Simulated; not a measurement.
# Quasiparticle gap of Si2WN4 (MoSi2N4 type monolayer), part 2 of 3

Wanted: the gap of Si2WN4 (MoSi2N4 type monolayer) with a many-body correction, and the time that it takes.

PBEsol, then G0W0 on it, plane waves, PAW. Known limits of the many-body steps: finite bands, screening cutoff and k mesh; no spin-orbit coupling in G0W0; screening cutoff under 40 eV in some runs.

So far. Step 2 (Relaxing the structure): The program's warnings for this run: band table not solved further; xc potential rough in thin density.

**3. Bands along the symmetry lines**

Levels along a band path and on the mesh show where this functional puts the band edges.

This step: DFT, PBEsol, plane waves, PAW; PAW set soft_1.

The cell differs from the one that the last finished run ended in (c 41.200 → 37.100 Å).

input.yaml

```yaml
crystal:
  lattice:
    - [2.8833109625, 0.0, 0.0]
    - [-1.4416554812, 2.4970205405, 0.0]
    - [0.0, 0.0, 37.1]
  atoms:
    - { symbol: W, position: [0.0, 0.0, 0.5] }
    - { symbol: "N", position: [0.3333333333, 0.6666666667, 0.5334937754] }
    - { symbol: "N", position: [0.3333333333, 0.6666666667, 0.4665062246] }
    - { symbol: Si, position: [0.3333333333, 0.6666666667, 0.5802640851] }
    - { symbol: Si, position: [0.3333333333, 0.6666666667, 0.4197359149] }
    - { symbol: "N", position: [0.6666666667, 0.3333333333, 0.5939483431] }
    - { symbol: "N", position: [0.6666666667, 0.3333333333, 0.4060516569] }
  periodic: [true, true, false]
kpoints:
  mp_grid: { grid: [9, 9, 1] }
  band_path:
    path:
      - [0, 0, 0]
      - [0.5, 0, 0]
      - [0.3333333333333, 0.3333333333333, 0]
      - [0, 0, 0]
    npoints: 10
hamiltonian:
  xc: pbesol
  pseudopotentials: { kind: paw, paw: { folder: soft_1 }, xc_functional: pbe }
scf:
  occupations: { method: fermi_dirac, width: 0.02 }
  n_extra_bands: 6
output:
  eigenvalues: true
  forces: true
  stress: true
  write_density: true
  write_potential: true
  elf: true
  volumetric_format: npy
```

The run is started by

```console
$ dft run input.yaml --threads 2 --pin off --max-ram 92160MiB --backend cuda --events-out ev --progress --plain --runs-dir out --devices 1 --max-vram 13GiB
```

Numbers of over 12 decimals in the logs are rounded to 6 here.

The log of the run:

```text
[...]
GPUs: using 1 of 1 available (devices: 1).
[...]
GPU FFT provider: cuFFT
GPU libraries: cuBLAS 13.8.2, cuFFT 12.4.0, cuSOLVER 12.3.4
Crystal: 7 atoms, lattice volume = 267.108 Å³
Basis set: ecut = 420 eV, 5223 PW (Γ), exchange–correlation on 40×40×500 points (8 copies of the dense FFT grid, shifted against one another)
Bands: 27, of which v1, the nominal top of the filled ones, is band 21 counted from 1 (20 counted from 0)
Symmetry: 12 space group operations
[...]
k-points: 12 of 81 (time reversal used)
[...]
GPU buffer pool allocated for 100000 grid points (all kernels)
[...]
SCF iter   1: F=—  HF=-13029.084646 eV  |F-HF|=—  |Δ(HF+E_count)|=         —  Δρ=9.04e-2  dr2=2.38e1  ethr=3.10e-3  ⟨swp⟩=15.5  Hψ=3098  notcnv=0
[...]
SCF iter  10: F=-13022.073616 eV  HF=-13022.073616 eV  |F-HF|=1.00e-8  |Δ(HF+E_count)|=   6.73e-8  Δρ=3.43e-6  dr2=2.71e-8  ethr=2.38e-10  ⟨swp⟩=30.2  Hψ=5075  notcnv=0
SCF 1 converged in 10 iterations: F = -13022.073616 eV  dr2 = 2.71e-8
[...]
NSCF: frozen V_eff on 31 k-points, pencils in batches of 32, up to order 120
[...]
SCF converged after 10 iterations
Free energy (F): -13022.073616 eV
[...]
Internal energy: -13022.073616 eV  (E = F + TS)
E sigma→0 (E₀):  -13022.073616 eV
Fermi energy:    -4.140623 eV
[...]
--- Forces (eV/Å), atoms counted from 1 ---
  atom   1  W      0.00000000     0.00000000     0.00000000
  atom   2  N      0.00000000    -0.00000000     0.01980550
  atom   3  N      0.00000000    -0.00000000    -0.01980550
  atom   4  Si     0.00000000    -0.00000000     0.08381616
  atom   5  Si     0.00000000    -0.00000000    -0.08381616
  atom   6  N      0.00000000     0.00000000     0.03720853
  atom   7  N     -0.00000000     0.00000000    -0.03720853
  max |Σ_I F_I| component: 4.39e-16 eV/Å
--- 2D stress c σ (N/m, compression-positive) ---
        3.303405      -0.000000       0.000000
       -0.000000       3.303405       0.000000
        0.000000       0.000000       0.000000
  P = ½ c Tr σ = 3.3034 N/m
--- Band table (eV; the first three rows and the last of 12) ---
  k-point 0: bands = [... 17 lower, -8.0480, -8.0480, -7.8795, -5.1797, -2.2184, -2.2184, -1.5496 (-1.5496°), -1.5496 (-1.5496°), ... 2 higher]
  k-point 1: bands = [... 17 lower, -8.3331, -8.2931, -7.6906, -5.4739, -2.4255, -2.2156, -1.7120, -1.1843 (-1.1843°), ... 2 higher]
  k-point 2: bands = [... 17 lower, -8.8167, -8.6903, -7.7975, -6.2933, -2.2521, -2.1170, -1.5269, -0.4052, ... 2 higher]
  k-point 11: bands = [... 17 lower, -8.7035, -8.0503, -7.7521, -5.5258, -3.0877, -0.3877, -0.2161, 0.0349, ... 2 higher]
  ° read free of the cell's end (the report's vacuum.weakly_bound_levels)
```

The job ended after 9.7 s (1 × NVIDIA H100 80GB HBM3 (shared by 6 runs) with 2 threads of AMD EPYC 7R13 (Zen 3), shared host; peak memory 0.99 GiB).

This step gave:

| Item | Value |
| --- | --- |
| filled bands | 21 |
| gap | 2.092 eV |
| valence top at | Γ |
| conduction bottom at | K |
| least direct gap | 2.438 eV |
| cell height | 37.1 Å |
| thickness between outer atoms | 6.971 Å |
| ionisation potential (top face) | 5.180 eV |
| electron affinity (top face) | 3.088 eV |

Over mesh and path the gap is 2.092 eV, from k = Γ to k = (0.333, 0.333, 0.000). The least direct gap found is 2.438 eV, at k = (0.333, 0.333, 0.000). The program's warnings for this run: xc potential rough in thin density.

Electronic bands along the path, in eV, zero at the top of the highest nominally filled band:

```csv
point,band 18,band 19,band 20,band 21,band 22,band 23,band 24,band 25
Γ,-2.87,-2.87,-2.70,0.00,2.96,2.96,3.63,3.63
halfway,-3.63,-3.33,-2.62,-1.29,2.99,3.13,3.61,4.74
M,-3.12,-2.38,-2.26,-1.33,2.15,2.68,4.17,4.22
halfway,-3.68,-2.81,-2.41,-0.86,3.07,3.54,3.90,4.76
K,-3.52,-2.87,-2.57,-0.35,2.09,4.79,4.96,5.21
halfway,-3.29,-3.06,-2.67,-1.45,2.98,3.53,3.98,5.07
Γ,-2.87,-2.87,-2.70,0.00,2.96,2.96,3.63,3.63
```

Valence density in the ca plane at fractional y = 0.667, with atoms of N and Si within 0.2 Å of it. It is the smooth field of the valence electrons, not physical close to the nuclei.

Ten steps, logarithmic in the rise over the least value, from '0' (0.0 e/Å³) to '9' (3.3 e/Å³), each cell a mean:
```
00000000000135665433445777544334566531000000
00000000000135665433445777544334566531000000
00000000000134665445566666665544566431000000
00000000000124555567887656788765555421000000
00000000000123443578998656899875344321000000
00000000000123443578998656899875344321000000
00000000000124554567887656788765455421000000
00000000000134665445666666666544565431000000
```
Columns run along c (16.0 Å, from fractional 0.27 to 0.70 of the cell), rows up along a (2.9 Å). Atoms in or near the plane, at fractional coordinates: N at (0.53, 0.33), N at (0.47, 0.33), Si at (0.58, 0.33), Si at (0.42, 0.33).

Electrostatic potential energy in the ca plane at fractional y = 0.667, with atoms of N and Si within 0.2 Å of it. With pseudopotentials it is smooth inside the atoms' cores, unlike the true potential.

Values in eV, 5 rows by 16 columns, each cell a mean:
```
  0   0   0   0  -2  -8  -6  -4 -24 -19  -3  -7  -7  -1   0   0
  0   0   0   0  -2 -13 -11  -6 -18 -14  -5 -13 -11  -1   0   0
  0   0   0   0  -5 -32 -29 -34 -15 -20 -29 -32 -28  -3   0   0
  0   0   0   0  -5 -30 -29 -41 -17 -24 -35 -30 -29  -3   0   0
  0   0   0   0  -3 -21 -17 -12 -14 -14 -11 -22 -16  -2   0   0
```
Columns run along c (16.0 Å, from fractional 0.27 to 0.70 of the cell; values clipped at the 3rd and 97th percentile), rows up along a (2.9 Å). Atoms in or near the plane, at fractional coordinates: N at (0.53, 0.33), N at (0.47, 0.33), Si at (0.58, 0.33), Si at (0.42, 0.33).

**4. One-shot GW**

G0W0 replaces the xc potential by a self-energy built once from the orbitals of the start. Levels are corrected in the window of bands that the input names, at points of the mesh.

This step: G0W0 on PBEsol, plane waves, PAW; PAW set soft_1.

input.yaml, the sections that differ from step 3:

```yaml
kpoints:
  mp_grid: { grid: [9, 9, 1] }
scf:
  occupations: { method: fixed }
  convergence: { dr2_threshold: 1.0e-10 }
gw:
  n_empty_bands: 317
  ecut_chi: 65.0
  qp_bands: [v2, c2]
  qp_kpoints: band_edges
  screening: { model: contour_deformation }
# crystal, hamiltonian: as in step 3
# output: removed
```

The log of the run:

```text
GPUs: using 1 of 1 available (devices: 1).
[...]
GPU FFT provider: cuFFT
GPU libraries: cuBLAS 13.8.2, cuFFT 12.4.0, cuSOLVER 12.3.4
Crystal: 7 atoms, lattice volume = 267.108 Å³
Basis set: ecut = 420 eV, 5223 PW (Γ)
Bands: 28, of which v1, the nominal top of the filled ones, is band 21 counted from 1 (20 counted from 0)
Symmetry: 12 space group operations
[...]
k-points: 12 of 81 (time reversal used)
[...]
GPU buffer pool allocated for 100000 grid points (all kernels)
[...]
SCF iter   1: F=—  HF=-13029.083981 eV  |F-HF|=—  |Δ(HF+E_count)|=         —  Δρ=9.04e-2  dr2=2.38e1  ethr=3.10e-3  ⟨swp⟩=8.1  Hψ=2329  notcnv=0  defer=54
[...]
SCF iter  13: F=-13022.073600 eV  HF=-13022.073600 eV  |F-HF|=2.91e-11  |Δ(HF+E_count)|=  5.28e-11  Δρ=6.35e-8  dr2=1.05e-11  ethr=1.00e-12  ⟨swp⟩=4.0  Hψ=791  notcnv=0
SCF 1 converged in 13 iterations: F = -13022.073600 eV  dr2 = 1.05e-11
[...]
the band table was solved once the SCF had ended and its energy, with any forces and stress, was formed, with the checks that follow a solve (2456 applications of the Hamiltonian). They found nothing against the state; the energy, forces and stress were not computed again (output.eigenvalues in the input reference)
[...]
NSCF: frozen V_eff on 12 k-points
G₀W₀ screening: q 1/12
[... further progress lines ...]
[...]
SCF converged after 13 iterations
Free energy (F): -13022.073600 eV
[...]
Internal energy: -13022.073600 eV  (E = F + TS)
E sigma→0 (E₀):  -13022.073600 eV
Fermi energy:    -5.179581 eV
[...]
--- Band table (eV; the first three rows and the last of 12) ---
  k-point 0: bands = [... 17 lower, -8.0479, -8.0479, -7.8794, -5.1796, -2.2183, -2.2183, -1.5495 (-1.5495°), -1.5495 (-1.5495°), ... 3 higher]
  k-point 1: bands = [... 17 lower, -8.3330, -8.2930, -7.6906, -5.4739, -2.4254, -2.2155, -1.7118, -1.1842 (-1.1842°), ... 3 higher]
  k-point 2: bands = [... 17 lower, -8.8166, -8.6903, -7.7974, -6.2932, -2.2519, -2.1170, -1.5268, -0.4051 (-0.4051°), ... 3 higher]
  k-point 11: bands = [... 17 lower, -8.7035, -8.0500, -7.7519, -5.5257, -3.0876, -0.3876, -0.2159, 0.0351, ... 3 higher]
  ° read free of the cell's end (the report's vacuum.weakly_bound_levels)
--- G₀W₀: contour deformation, 6 samples at zero and on the imaginary axis and 2 off it, 81 q-points, 317 empty bands' worth ---
  eigenvalues of the whole cell's RPA ε∞ on this k-mesh (on a slab, of 1 + 4πα/V) = 1.2049, 2.9434, 2.9434; static W/v taken at q = 0 is 0.519294
  bands read: the sum over 338 bands ends inside a degenerate multiplet in 1 slot, whose members it reads at an even weight; the widest, k=0: bands 338 to 339 (counted from 1) at 1/2 each
  gw.qp_kpoints: band_edges: 9 of 12 stored k-points solved, in 1 pass; an edge of the gap read off the rows below is read off those points alone
    valence top: of the k-points left out ik 7 came nearest to being solved in a further pass, in band 21 (counted from 1, as in the quasiparticle table): it holds the edge there only if its correction is more favourable than any solved in that band by at least 1.288 eV; those differ by 0.224 eV
    conduction bottom: of the k-points left out ik 6 came nearest to being solved in a further pass, in band 22 (counted from 1, as in the quasiparticle table): it holds the edge there only if its correction is more favourable than any solved in that band by at least 0.919 eV; those differ by 0.140 eV
    ik  band        ε_KS         Σx   Σc(E_QP)       V_xc       Z   E_QP_lin       E_QP  E_QP is
     0    20     -7.8794   -21.2294     3.5256   -17.2640  0.7696    -8.3226    -8.3192  root
     0    21     -5.1796   -20.6258     1.0818   -19.5893  0.7808    -5.1342    -5.1342  root
     0    22     -2.2183   -15.1950    -3.6559   -19.9924  0.7739    -1.0531    -1.0769  root
     0    23     -2.2183   -15.1950    -3.6559   -19.9924  0.7739    -1.0531    -1.0769  root
     1    20     -7.6906   -21.7551     3.5109   -17.9210  0.7696    -8.0153    -8.0137  root
     1    21     -5.4739   -20.7607     1.3108   -19.4679  0.7782    -5.4559    -5.4559  root
     1    22     -2.4254   -14.0834    -3.6648   -18.8333  0.7835    -1.3204    -1.3403  root
     1    23     -2.2155   -15.3141    -3.6987   -20.1474  0.7744    -1.0574    -1.0809  root
     2    20     -7.7974   -21.5037     3.5427   -17.5551  0.7677    -8.2061    -8.2034  root
     2    21     -6.2932   -20.3722     1.5711   -18.7478  0.7728    -6.3465    -6.3465  root
     2    22     -2.2519   -14.1960    -3.7535   -19.0304  0.7822    -1.1501    -1.1709  root
     2    23     -2.1170   -15.6419    -3.8876   -20.6503  0.7750    -0.9728    -0.9962  root
     3    20     -7.6882   -21.3805     3.5507   -17.3430  0.7675    -8.1790    -8.1750  root
     3    21     -6.6763   -20.1029     1.7786   -18.1942  0.7723    -6.8066    -6.8063  root
     3    22     -2.1601    -9.1550    -4.2099   -14.4616  0.8024    -1.0432    -1.0634  root
     3    23     -2.0746   -12.0129    -4.0813   -17.1898  0.7891    -0.9569    -0.9789  root
     4    20     -7.4775   -21.5055     3.5876   -17.4004  0.7681    -7.9995    -7.9949  root
     4    21     -6.5345   -20.0831     1.8018   -18.1359  0.7767    -6.6803    -6.6800  root
     4    22     -2.9198    -8.3737    -4.0760   -13.4764  0.8092    -1.8770    -1.8932  root
     4    23     -2.4074    -8.2999    -4.1802   -13.5861  0.8061    -1.2817    -1.3015  root
     5    20     -7.6886   -21.9368     3.5250   -18.1150  0.7687    -7.9868    -7.9854  root
     5    21     -6.0472   -20.6186     1.5292   -19.0611  0.7742    -6.0754    -6.0754  root
     5    22     -2.3973   -14.5306    -3.6580   -19.2668  0.7822    -1.2992    -1.3190  root
     5    23     -2.0678   -15.3275    -3.8670   -20.3153  0.7747    -0.9230    -0.9470  root
     8    20     -7.4773   -21.6643     3.6191   -17.5344  0.7677    -7.9925    -7.9880  root
     8    21     -6.2392   -20.6275     1.7641   -18.7985  0.7769    -6.3041    -6.3041  root
     8    22     -2.3215    -8.7010    -4.1687   -13.9371  0.8036    -1.2352    -1.2541  root
     8    23     -1.8729    -9.6567    -4.2518   -15.0158  0.7958    -0.7428    -0.7656  root
    10    20     -7.8038   -21.5375     3.6644   -17.2910  0.7646    -8.3919    -8.3860  root
    10    21     -5.9660   -20.7792     1.4796   -19.3119  0.7773    -5.9536    -5.9536  root
    10    22     -2.4315   -16.9374    -3.5506   -21.5362  0.7758    -1.3643    -1.3833  root
    10    23     -0.8906    -9.4050    -4.5095   -15.0720  0.7877     0.2957     0.2669  root
    11    20     -7.7519   -21.1707     3.3946   -17.1715  0.7671    -8.3628    -8.3564  root
    11    21     -5.5257   -20.7381     1.1406   -19.6758  0.7809    -5.4474    -5.4473  root
    11    22     -3.0876   -16.7196    -3.1867   -20.9078  0.7826    -2.0717    -2.0861  root
    11    23     -0.3876   -15.0700    -4.8578   -21.0307  0.7589     0.7516     0.7152  root
```

Elapsed: 53 s, on 1 × NVIDIA H100 80GB HBM3 (shared by 6 runs) with 2 threads; peak memory 1.7 GiB; 82 s of CPU time.

Numbers from this step:

- bands summed: 338
- plane waves in the screening matrix: 283
- q-points in the mesh: 81
- G0W0 gap over the corrected points: 3.048 eV
- k of the valence top: 0, 0, 0
- k of the conduction bottom: 0.3333, 0.3333, 0
- starting gap on the mesh: 2.092 eV
- Z at the valence top: 0.7808
- Z at the conduction bottom: 0.7826
- least direct G0W0 gap over the corrected points: 3.361 eV

Over 9 of 12 irreducible mesh points the G0W0 gap is 3.048 eV, from k = Γ to k = (0.333, 0.333, 0.000). The PBEsol gap of this run on the mesh is 2.092 eV. The two states that bound the G0W0 gap lie that far apart at the start, so the correction of the gap is 3.048 − 2.092 = +0.956 eV.

Labels follow the order of the start: v1 is the top filled band, c1 the lowest empty one; levels that stay degenerate share a row, the window can cut a multiplet, doubted levels are not marked in this list, bands outside the window were not corrected, and the list may be a part of the corrected levels. Levels before and after the correction, in eV, zero at the valence-band top of each column:

```csv
,conduction bottom,valence top
Kohn-Sham,2.09,0.00
G0W0,3.05,0.00
```

```csv
,level,occupation,energy (eV)
Kohn-Sham,Γ v2,2,-2.700
Kohn-Sham,Γ v1,2,0.000
Kohn-Sham,Γ c1-c2,0,2.961
Kohn-Sham,(0.333 0.333 0) v2,2,-2.572
Kohn-Sham,(0.333 0.333 0) v1,2,-0.346
Kohn-Sham,(0.333 0.333 0) c1,0,2.092
Kohn-Sham,(0.333 0.333 0) c2,0,4.792
G0W0,Γ v2,2,-3.185
G0W0,Γ v1,2,0.000
G0W0,Γ c1-c2,0,4.057
G0W0,(0.333 0.333 0) v2,2,-3.222
G0W0,(0.333 0.333 0) v1,2,-0.313
G0W0,(0.333 0.333 0) c1,0,3.048
G0W0,(0.333 0.333 0) c2,0,5.849
```

The parts of the quasiparticle energy for the two states that bound the G0W0 gap, in eV on the run's own scale (QP = start + Σx + Σc − Vxc, with Σc at the quasiparticle energy):

```csv
edge,k,band,start,Σx,Σc,Vxc,Z,QP
valence top,Γ,21,−5.180,−20.626,1.082,−19.589,0.781,−5.134
conduction bottom,"(0.333, 0.333, 0.000)",22,−3.088,−16.720,−3.187,−20.908,0.783,−2.086
```

[end of part 2 of 3]

[Paths, hosts, dates, memory and timing lines, banners, echoed tables and standing remarks are left out of the program output.]

[Logs are printed without paths, hosts, clocks, repeated set-up lines and the standing remarks that a program may print on its own settings, such as how far it seeks lower states.]

[Runs of the session that timed out or met a known fault of the program may be left out.]

[Cells called generated may have been cut or substituted from an entry of the Crystallography Open Database or the Materials Project.]

[Hosts, paths, dates, database ids (printed as entryN), source tags and the programs' standing remarks are cut or masked in the printed files.]
